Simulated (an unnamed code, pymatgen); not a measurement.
# Powder indexing, worked

A single-phase powder gives the lines below with neutrons of λ = 1.1545 Å. Its formula is ZrZn3Fe2.

Calculated pattern (pymatgen): kinematic powder neutron diffraction, constant wavelength, bound coherent scattering lengths of natural elements, Lorentz factor 1/(sin² θ cos θ), nuclear scattering alone, no thermal factor. Listed are lines of intensity 1 or more between 1° and 75°.

```tsv
2θ (°)	I
15.804	12.3
15.877	5.2
22.475	2.2
27.552	27.3
31.920	10.8
31.957	100.0
32.069	30.5
35.842	30.0
35.943	5.1
42.661	3.7
42.778	24.2
45.795	1.2
45.878	11.2
48.718	9.7
51.565	42.8
54.354	5.0
56.882	33.7
57.095	36.3
59.432	2.1
59.455	2.8
59.524	14.0
59.639	12.6
66.725	3.1
66.811	53.1
67.069	8.8
69.084	10.2
69.148	3.5
69.401	1.7
71.553	26.3
73.636	1.6
73.966	10.4
```

Q: What are the crystal system, the lattice parameters and the possible space groups?

The lines index on hexagonal axes, where 1/d² = 4(h² + hk + k²)/(3a²) + l²/c². Least squares over the listed lines gives 4/(3a²) = 0.056725 and 1/c² = 0.057243 Å⁻².

```
2θ (°)  1/d² obs  hkl  1/d² calc
15.804   0.05672  100    0.05672
15.877   0.05724  001    0.05724
22.475   0.11397  101    0.11397
27.552   0.17017  110    0.17017
31.920   0.22690  200    0.22690
31.957   0.22741  111    0.22742
32.069   0.22897  002    0.22897
35.842   0.28415  201    0.28414
35.943   0.28570  102    0.28570
42.661   0.39707  210    0.39707
42.778   0.39915  112    0.39915
45.795   0.45432  211    0.45432
45.878   0.45588  202    0.45587
48.718   0.51053  300    0.51052
51.565   0.56776  301    0.56777
54.354   0.62605  212    0.62604
56.882   0.68069  220    0.68070
57.095   0.68537  113    0.68536
```

(The table shows the first 18 lines; the rest index alike.) Cell: a = 4.8482 Å, c = 4.1796 Å; volume 85.1 Å³.

In the true structure no condition holds for general hkl: the lattice is primitive. The space group sets no further condition on zones or rows. Absences alone leave P3, P-3, P312, P321, P3m1, P31m, P-31m, P-3m1, P6, P-6, P6/m, P622, P6mm, P-6m2, P-62m and P6/mmm; intensities must choose among them.

In the model, 1 formula unit of ZrZn3Fe2 fills the cell, 14.2 Å³ a site, density 7.79 g/cm³.

The structure behind the pattern is ZrZn3Fe2 in P6/mmm (no. 191):

| site | atom | x | y | z |
| --- | --- | --- | --- | --- |
| 1a | Zr | 0 | 0 | 0 |
| 3g | Zn | 0 | 1/2 | 1/2 |
| 2c | Fe | 2/3 | 1/3 | 0 |

A made-up structure: cell and coordinates come from a PBEsol relaxation of a made-up starting structure.

What the underlying runs cost (ZrZn3Fe2), all on 4 threads of Arm Neoverse V1, shared host:

| program | run | level | atoms | k-mesh | cutoff | wall time |
| --- | --- | --- | --- | --- | --- | --- |
| pymatgen | neutron powder pattern | – | – | – | – | 1.5 s |
| unnamed code | cell relaxation | PBEsol, spin-polarised | 6 | 6×6×7 | 420 eV | 37 s |

[Logs are printed without paths, hosts, clocks, repeated set-up lines and the standing remarks that a program may print on its own settings, such as how far it seeks lower states.]

[A formula made up here can match a known compound.]
